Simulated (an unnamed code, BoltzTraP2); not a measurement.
# Band extrema and thermoelectric coefficients of NaTlCl2 (invented, alpha-NaFeO2 type)

Aim: where do the bands of NaTlCl2 (invented, alpha-NaFeO2 type) have their extrema, how heavy are electrons and holes, and what Seebeck coefficient follows?

Calculated with the unnamed code; DFT PBE, scalar-relativistic, plane waves, PAW.

## (1) Starting point

Symmetry: R-3m, No. 166, trigonal system. The conventional cell has a = 4.342 Å, b = 4.342 Å, c = 21.270 Å, α = 90.00°, β = 90.00°, γ = 120.00°. Nearest to Na lie 6 Cl at 3.07 Å. Nearest to Tl lie 6 Cl at 3.07 Å. Cl has 3 Na at 3.07 Å and 3 Tl at 3.07 Å nearest. Farther neighbours and most contacts between anions are not listed.

## (2) A first look on a coarse mesh

A cheap first run: it tells metal from semiconductor and sets the mesh and the occupations of what follows.

Input file input.yaml:

```yaml
crystal:
  lattice:
    - [2.170818, 1.253322, 7.089861]
    - [-2.170818, 1.253322, 7.089861]
    - [0.0, -2.506645, 7.089861]
  atoms:
    - { symbol: Na, position: [1.0, 0.0, 0.0] }
    - { symbol: Tl, position: [0.5, 0.5, 0.5] }
    - { symbol: Cl, position: [0.25, 0.25, 0.25] }
    - { symbol: Cl, position: [0.75, 0.75, 0.75] }
kpoints:
  mp_grid: { grid: [6, 6, 6] }
hamiltonian:
  xc: pbe
scf:
  occupations: { method: gaussian, width: 0.1 }
output:
  forces: true
  stress: true
  eigenvalues: true
```

On the command line:

```sh
$ dft run input.yaml --threads 2 --pin off --max-ram 5120MiB --backend cpu --events-out ev --progress --plain --runs-dir out
```

Numbers of over 12 decimals in the logs are rounded to 6 here.

What it wrote:

```text
basis.fft_grid_basis auto: the FFT boxes are laid along the combinations [[1, 0, -1], [0, 1, -1], [0, 0, 1]] of the cell's own vectors, 4.342, 4.342 and 7.520 Å long. The dense box has 30×30×54 points. Along the cell's own vectors, as sized, it would have 54×54×54, 3.24 times as many. Of the 12 symmetry operations that the crystal satisfies within crystal.symmetry.tolerance (time reversal apart; of a slab, those that [...]
Engine: dft, x86_64-unknown-linux-gnu
Pseudopotentials: kind: paw
Pseudopotential: Na, paw, valence charge 9, recommended cutoff 420 eV (normal), Na.paw
Pseudopotential: Tl, paw, valence charge 13, recommended cutoff 420 eV (normal), Tl.paw
Pseudopotential: Cl, paw, valence charge 7, recommended cutoff 420 eV (normal), Cl.paw
Functional definition: PBE
  parameter kappa = 0.804
  parameter beta = 0.066725
  exchange = pbe_x(kappa = kappa, mu = beta*pi^2/3)
  correlation = pbe_c(beta = beta)
Crystal: 4 atoms, lattice volume = 115.738 Å³
Basis set: ecut = 420 eV, 2297 PW (Γ), FFT grids on a1−a3, a2−a3, a3, exchange–correlation on 60×60×108 points (8 copies of the dense FFT grid, shifted against one another)
Bands: 22, of which v1, the nominal top of the filled ones, is band 18 counted from 1 (17 counted from 0)
Symmetry: 12 space group operations
Space group: R-3m (ITA 166), of the structure as read, at distance tolerance 4.9e-5 Å
k-points: 32 of 216
Non-local potential: Na, projectors of the file, l = 0: 3, l = 1: 2, l = 2: 1
Non-local potential: Tl, projectors of the file, l = 0: 2, l = 1: 2, l = 2: 2, l = 3: 1
Non-local potential: Cl, projectors of the file, l = 0: 2, l = 1: 2, l = 2: 2
PAW form: soft (Blöchl's): semilocal exchange-correlation on the pseudo side does not see the compensation charge
PAW one-centre angular grid: Na, 110 points (default); XC on 64 Gauss nodes
PAW one-centre angular grid: Tl, 590 points (default); XC on 64 Gauss nodes
PAW one-centre angular grid: Cl, 110 points (default); XC on 64 Gauss nodes
Initial density: superposition of atomic densities (neutral atoms: chi_scale 0, normalization atom), corrected by the library's trained network
Initial wavefunctions: pseudopotential atomic-orbital guess
Functional: x = pbe(κ = 0.804, μ = 0.219515), c = pbe(β = 0.066725)
SCF iter   1: F=—  HF=-15094.952743 eV  |F-HF|=—  |Δ(HF+E_count)|=         —  Δρ=6.96e-4  dr2=1.70e-3  ethr=1.77e-3  ⟨swp⟩=5.9  Hψ=3123  notcnv=0
preconditioner: auto → Resta (q_TF=auto, 2.246 Å⁻¹)  ε∞=3.4  [insulator: Δε(μ)=3.197 eV  Ē_g=11.812 eV  σ=0.100 eV  W_gap=1.00  n_scr=28 (ndim 8)  ℏωp=18.3 eV  f_vac=0.082  D(μ)=0.00/eV (n_scr^D=0)  ε∞_Penn≈3.4]
SCF iter   2: F=—  HF=-15094.950120 eV  |F-HF|=—  |Δ(HF+E_count)|=   2.62e-3  Δρ=3.80e-4  dr2=4.95e-4  ethr=4.72e-6  ⟨swp⟩=2.1  Hψ=1437  notcnv=0
SCF iter   3: F=—  HF=-15094.950057 eV  |F-HF|=—  |Δ(HF+E_count)|=   6.22e-5  Δρ=2.11e-4  dr2=3.38e-5  ethr=1.37e-6  ⟨swp⟩=2.0  Hψ=1250  notcnv=0
SCF iter   4: F=—  HF=-15094.950037 eV  |F-HF|=—  |Δ(HF+E_count)|=   2.02e-5  Δρ=5.76e-5  dr2=4.43e-6  ethr=9.38e-8  ⟨swp⟩=2.0  Hψ=895  notcnv=0
SCF iter   5: F=—  HF=-15094.950040 eV  |F-HF|=—  |Δ(HF+E_count)|=   2.95e-6  Δρ=1.33e-5  dr2=2.23e-7  ethr=1.23e-8  ⟨swp⟩=3.0  Hψ=1248  notcnv=0
SCF iter   6: F=-15094.950041 eV  HF=-15094.950041 eV  |F-HF|=1.76e-8  |Δ(HF+E_count)|=   3.81e-7  Δρ=2.57e-6  dr2=9.81e-9  ethr=2.78e-10  ⟨swp⟩=5.0  Hψ=2821  notcnv=0
SCF 1 converged in 6 iterations: F = -15094.950041 eV  dr2 = 9.81e-9
  greatest PAW one-centre occupation: 0.999 electrons in one spin orbital (limit 2), on the Na atom at site 0 (counted from 0), in its partial waves of l = 0
SCF converged after 6 iterations
Free energy (F): -15094.950041 eV
Harris-Foulkes:  -15094.950041 eV  (|F-HF|=1.76e-8)
Internal energy: -15094.950041 eV  (E = F + TS)
E sigma→0 (E₀):  -15094.950041 eV
Fermi energy:    4.310318 eV
--- Per-component energies (eV) ---
  E_band       = -313.108103
  E_kinetic    = 775.324765
  E_local      = -2948.514987  (includes V_loc(G=0)·N_el)
  E_nonlocal   = 489.854707
  E_hartree    = 1055.120674
  E_xc         = -485.668495
  E_vxc        = -437.948435  (∫ρ·V_xc dr)
  E_paw        = -11743.175223  (= ΣΔE_a)
  E_vpaw       = -302.066258  (= ΣTr[D̂ρ^β])
  E_aug_tail   = 0.000206  (compensation charges beyond the density's cutoff)
  E_ewald      = -2237.891688
  E_smearing   = -0.000000  (= −TS)
  E_closure    = -0.000000  (closes the sum)
  Σ components = -15094.950041   (vs F -15094.950041, Δ=0.00e0)
--- Forces (eV/Å), atoms counted from 1 ---
  atom   1  Na     0.00000000    -0.00000000     0.00000000
  atom   2  Tl     0.00000000     0.00000000     0.00000000
  atom   3  Cl     0.00000000    -0.00000002     0.84617635
  atom   4  Cl     0.00000000     0.00000002    -0.84617635
  max |Σ_I F_I| component: 2.22e-16 eV/Å
--- Stress (GPa, compression-positive) ---
        1.144646       0.000000       0.000000
        0.000000       1.144646      -0.000000
        0.000000      -0.000000       1.172343
  P = ⅓ Tr σ = 1.1539 GPa (11.539 kbar)
--- Band table (eV; the first three rows and the last of 32) ---
  k-point 0: bands = [... 14 lower, 1.2366, 1.3025, 1.3025, 1.8358, 6.5302, 8.0804, 9.0196, 9.0196]
  k-point 1: bands = [... 14 lower, 1.1275, 1.2518, 1.2793, 2.4248, 7.0738, 7.3894, 9.1007, 9.3040]
  k-point 2: bands = [... 14 lower, 0.9380, 1.1180, 1.2146, 2.6552, 7.0525, 8.1085, 9.0314, 9.1388]
  k-point 31: bands = [... 14 lower, 1.1611, 1.3779, 1.3779, 2.6429, 5.9049, 9.1289, 9.1289, 9.6396]
```

Wall time 2 s (2 threads of Intel Xeon Platinum 8259CL at 2.50GHz (Skylake/Cascade Lake), shared host); peak memory 0.45 GiB; 3.7 s of CPU time.

Reading the cycles: dr2 is the Hartree energy of the density residual (eV), the measure of convergence; HF is the Harris–Foulkes estimate of the energy, which meets the free energy F at convergence.

This step gave:

```
free energy                         : -15094.9500 eV
pressure                            : 1.154 GPa
energy per atom                     : -3773.7375 eV
volume per atom                     : 28.93 Å³
VBM k                               : 0, 0.1667, -0.3333
CBM k                               : -0.5, -0.5, -0.5
gap on the ground-state mesh        : 3.197 eV
direct gap on the ground-state mesh : 3.262 eV
```

Force by atom:

| atom | x (eV/Å) | y (eV/Å) | z (eV/Å) | size |
| --- | --- | --- | --- | --- |
| Na1 | 0.000 | 0.000 | 0.000 | 0.000 |
| Tl2 | 0.000 | 0.000 | 0.000 | 0.000 |
| Cl3 | 0.000 | 0.000 | 0.846 | 0.846 |
| Cl4 | 0.000 | 0.000 | -0.846 | 0.846 |

The cell starts compressed (1.2 GPa), and the mesh shows a gap of 3.20 eV.

## (3) Rough relaxation

The start is far from rest, so a rough relaxation on the coarse mesh comes first.

Changes to input.yaml since step 2:

```diff
@@ -20 +20,6 @@
   eigenvalues: true
+relax:
+  adjacent_minimum: "off"
+  f_tol: 0.05
+  max_steps: 80
+  cell: { stress_tol: 0.5 }
```

What it wrote:

```text
[...]
Crystal: 4 atoms, lattice volume = 115.738 Å³
Basis set: ecut = 420 eV, 2297 PW (Γ), FFT grids on a1−a3, a2−a3, a3, exchange–correlation on 60×60×108 points (8 copies of the dense FFT grid, shifted against one another)
Bands: 22, of which v1, the nominal top of the filled ones, is band 18 counted from 1 (17 counted from 0)
Symmetry: 12 space group operations
[...]
k-points: 32 of 216
[...]
SCF iter   1: F=—  HF=-15094.952743 eV  |F-HF|=—  |Δ(HF+E_count)|=         —  Δρ=6.96e-4  dr2=1.70e-3  ethr=1.77e-3  ⟨swp⟩=5.9  Hψ=3123  notcnv=0
[...]
SCF iter   6: F=-15094.950041 eV  HF=-15094.950041 eV  |F-HF|=1.75e-8  |Δ(HF+E_count)|=   3.81e-7  Δρ=2.57e-6  dr2=9.81e-9  ethr=2.78e-10  ⟨swp⟩=5.0  Hψ=2820  notcnv=0
SCF 1 converged in 6 iterations: F = -15094.950041 eV  dr2 = 9.81e-9
[...]
relax step   1: F+E_penalty+E_count = -15094.95004054 eV  Δ(F+E_penalty+E_count) = +0.000e0 eV  max|allowed force component| = 8.462e-1 eV/Å  Δτ_max = 0.0000 Å  P = +1.154 GPa  Ω = 115.738 Å³  (6 SCF iters, dr2 threshold 1.00e-7 eV, accepted)
Crystal: 4 atoms, lattice volume = 118.633 Å³
Basis set: ecut = 420 eV, 2345 PW (Γ), FFT grids on a1−a3, a2−a3, a3, exchange–correlation on 60×60×108 points (8 copies of the dense FFT grid, shifted against one another)
[...]
iter 1 solved again at ethr=1.33e-4 eV; its pass at ethr=3.10e-3 eV (dr2=4.80e-2 eV) is discarded
[...]
SCF iter   6: F=-15095.152624 eV  HF=-15095.152624 eV  |F-HF|=5.29e-8  |Δ(HF+E_count)|=   1.19e-6  Δρ=5.98e-6  dr2=5.97e-8  ethr=1.11e-9  ⟨swp⟩=5.9  Hψ=3152  notcnv=0
SCF 2 converged in 6 iterations: F = -15095.152624 eV  dr2 = 5.97e-8
relax step   2: F+E_penalty+E_count = -15095.15262383 eV  Δ(F+E_penalty+E_count) = -2.026e-1 eV  max|allowed force component| = 1.776e-1 eV/Å  Δτ_max = 0.1950 Å  P = -0.423 GPa  Ω = 118.633 Å³  energy of the carried Pulay correction = -2.196e-4 eV  (6 SCF iters, dr2 threshold 4.00e-7 eV, accepted)
Crystal: 4 atoms, lattice volume = 116.446 Å³
Basis set: ecut = 420 eV, 2279 PW (Γ), FFT grids on a1−a3, a2−a3, a3, exchange–correlation on 60×60×108 points (8 copies of the dense FFT grid, shifted against one another)
[...]
SCF iter   6: F=-15095.172557 eV  HF=-15095.172557 eV  |F-HF|=2.09e-8  |Δ(HF+E_count)|=   4.96e-7  Δρ=4.17e-6  dr2=2.55e-8  ethr=1.11e-9  ⟨swp⟩=5.1  Hψ=2780  notcnv=0
SCF 3 converged in 6 iterations: F = -15095.172557 eV  dr2 = 2.55e-8
relax step   3: F+E_penalty+E_count = -15095.17255683 eV  Δ(F+E_penalty+E_count) = -1.993e-2 eV  max|allowed force component| = 8.508e-3 eV/Å  Δτ_max = 0.0655 Å  P = -0.297 GPa  Ω = 116.446 Å³  energy of the carried Pulay correction = -5.425e-5 eV  (6 SCF iters, dr2 threshold 4.00e-7 eV, accepted)
[...]
SCF iter   1: F=—  HF=-15095.171967 eV  |F-HF|=—  |Δ(HF+E_count)|=         —  Δρ=1.04e-4  dr2=3.22e-7  ethr=8.75e-7  ⟨swp⟩=3.2  Hψ=4700  notcnv=0
eigensolver tolerance schedule: the retry pair's looser diagonalisation over-reported the residual by 975.74 of it (diagonalisation noise at 0.38 of the residual, at the tolerance the schedule requests for it); recorded, not acted on — ethr = c·dr2/N_el stays at c = 1.0e-1
[...]
SCF iter   2: F=—  HF=-15095.172444 eV  |F-HF|=—  |Δ(HF+E_count)|=   4.77e-4  Δρ=5.27e-5  dr2=8.77e-8  ethr=8.96e-10  ⟨swp⟩=2.6  Hψ=1303  notcnv=0
[...]
SCF iter   4: F=-15095.172605 eV  HF=-15095.172605 eV  |F-HF|=1.24e-9  |Δ(HF+E_count)|=   1.92e-6  Δρ=7.73e-7  dr2=9.08e-10  ethr=1.11e-11  ⟨swp⟩=5.2  Hψ=2622  notcnv=0
SCF 4 converged in 4 iterations: F = -15095.172605 eV  dr2 = 9.08e-10
relax step   4: F+E_penalty+E_count = -15095.17260534 eV  Δ(F+E_penalty+E_count) = -4.851e-5 eV  max|allowed force component| = 8.524e-3 eV/Å  Δτ_max = 0.0000 Å  P = -0.297 GPa  Ω = 116.446 Å³  stress off target by 4.10e-1 GPa  SCF on the basis re-selected at this cell (its energy is not comparable with the rows above)  (4 SCF iters)
basis re-selected at this cell: Δ(F+E_penalty+E_count) = -4.851e-5 eV, ΔP = -0.001 GPa vs the last step (what re-selecting the basis moved, of the pressure what is left beyond the Pulay correction that the steps carried, after the strain that the cell walked since its last selection, with what the two solves' SCF thresholds leave and, on support functions, any second-order correction that the steps lacked; it is no m [...]
SCF converged after 4 iterations
Free energy (F): -15095.172605 eV
[...]
Internal energy: -15095.172605 eV  (E = F + TS)
E sigma→0 (E₀):  -15095.172605 eV
Fermi energy:    4.111309 eV
[...]
--- Forces (eV/Å), atoms counted from 1 ---
  atom   1  Na     0.00000000     0.00000000     0.00000000
  atom   2  Tl     0.00000000     0.00000000    -0.00000000
  atom   3  Cl     0.00000000     0.00000000    -0.00852361
  atom   4  Cl    -0.00000000    -0.00000000     0.00852361
  max |Σ_I F_I| component: 0.00e0 eV/Å
--- Stress (GPa, compression-positive) ---
       -0.409627       0.000000       0.000000
        0.000000      -0.409627      -0.000000
        0.000000      -0.000000      -0.072191
  P = ⅓ Tr σ = -0.2971 GPa (-2.971 kbar)
--- Band table (eV; the first three rows and the last of 32) ---
  k-point 0: bands = [... 14 lower, 1.2545, 1.3489, 1.3489, 1.4482, 6.5620, 8.5282, 8.8493, 8.8493]
  k-point 1: bands = [... 14 lower, 1.1956, 1.2873, 1.3401, 2.0146, 6.9671, 7.4490, 8.7468, 9.2992]
  k-point 2: bands = [... 14 lower, 1.0941, 1.1554, 1.1585, 2.1221, 6.5208, 7.5701, 8.5043, 9.4811]
  k-point 31: bands = [... 14 lower, 1.1833, 1.4207, 1.4207, 2.4487, 5.8932, 8.9516, 8.9516, 9.5925]
--- Relaxed structure (3 steps of the walk, 3 accepted, 1 SCFs on fresh bases) ---
  F+E_penalty+E_count = -15095.17260534 eV   max|allowed force component| = 8.524e-3 eV/Å   (the final SCF, on the basis selected at the relaxed cell)
  cell:  # Å, volume = 116.4463 Å³
    - [2.163821, 1.249283, 7.179467]
    - [-2.163821, 1.249283, 7.179467]
    - [0, -2.498566, 7.179466]
  atoms:
    - { symbol: Na, position: [1.0, 1.1102230246251565e-16, -5.551115123125783e-17] }
    - { symbol: Tl, position: [0.5, 0.5, 0.5] }
    - { symbol: Cl, position: [0.262246, 0.262246, 0.262246] }
    - { symbol: Cl, position: [0.737754, 0.737754, 0.737754] }
```

The job ended after 8.3 s (2 threads; peak memory 0.48 GiB).

Relaxation path:

| step | energy less that of the first step (eV) | largest force component (eV/Å) | pressure (GPa) | volume (Å³) |
| --- | --- | --- | --- | --- |
| 1 | 0.0000 | 0.8462 | 1.15 | 115.74 |
| 2 | -0.2026 | 0.1776 | -0.42 | 118.63 |
| 3 | -0.2225 | 0.0085 | -0.30 | 116.45 |
| 4* | -0.2226 | 0.0085 | -0.30 | 116.45 |

Relaxation steps marked * repeat the geometry before them on a plane-wave basis chosen anew for their cell, so energy and pressure can jump there.

The run keeps the 12 symmetry operations that it works with, so distortions that break them were not tested.

| conventional cell, symmetrised | before | after | change |
| --- | --- | --- | --- |
| a (Å) | 4.342 | 4.328 | -0.3 % |
| b (Å) | 4.342 | 4.328 | -0.3 % |
| c (Å) | 21.270 | 21.538 | +1.3 % |
| volume (Å³/atom) | 28.93 | 29.11 | +0.6 % |

The atoms that moved most (Å, as changes of fractional coordinates times the final cell):

| atom | dx | dy | dz | length |
| --- | --- | --- | --- | --- |
| Cl3 | 0.000 | 0.000 | 0.264 | 0.264 |
| Cl4 | 0.000 | 0.000 | -0.264 | 0.264 |

The relaxed structure:

```xyz
4
Lattice="2.1638 1.2493 7.1795 -2.1638 1.2493 7.1795 0.0000 -2.4986 7.1795" Properties=species:S:1:pos:R:3 pbc="T T T"
Na    2.1638    1.2493    7.1795
Tl    0.0000    0.0000   10.7692
Cl    0.0000    0.0000    5.6484
Cl    0.0000    0.0000   15.8900
```

This step gave:

```yaml
free_energy: -15095.1726 eV
pressure: -0.2971 GPa
energy_per_atom: -3773.7932 eV
volume_per_atom: 29.11 Å³
vbm_k: -0.5, -0.5, -0.5
cbm_k: 0, -0.5, -0.5
gap_on_the_ground_state_mesh: 3.328 eV
direct_gap_on_the_ground_state_mesh: 3.444 eV
```

The relaxation ends with a largest force component of 0.0085 eV/Å and a pressure of -0.30 GPa.

(Part 1 of 5 ends here.)

[Launcher and loader lines and one remark on files are left out of these logs.]

[Logs are printed without paths, hosts, clocks, repeated set-up lines and the standing remarks that a program may print on its own settings, such as how far it seeks lower states.]

[Hosts, paths, dates, database ids (printed as entryN), source tags and the programs' standing remarks are cut or masked in the printed files.]
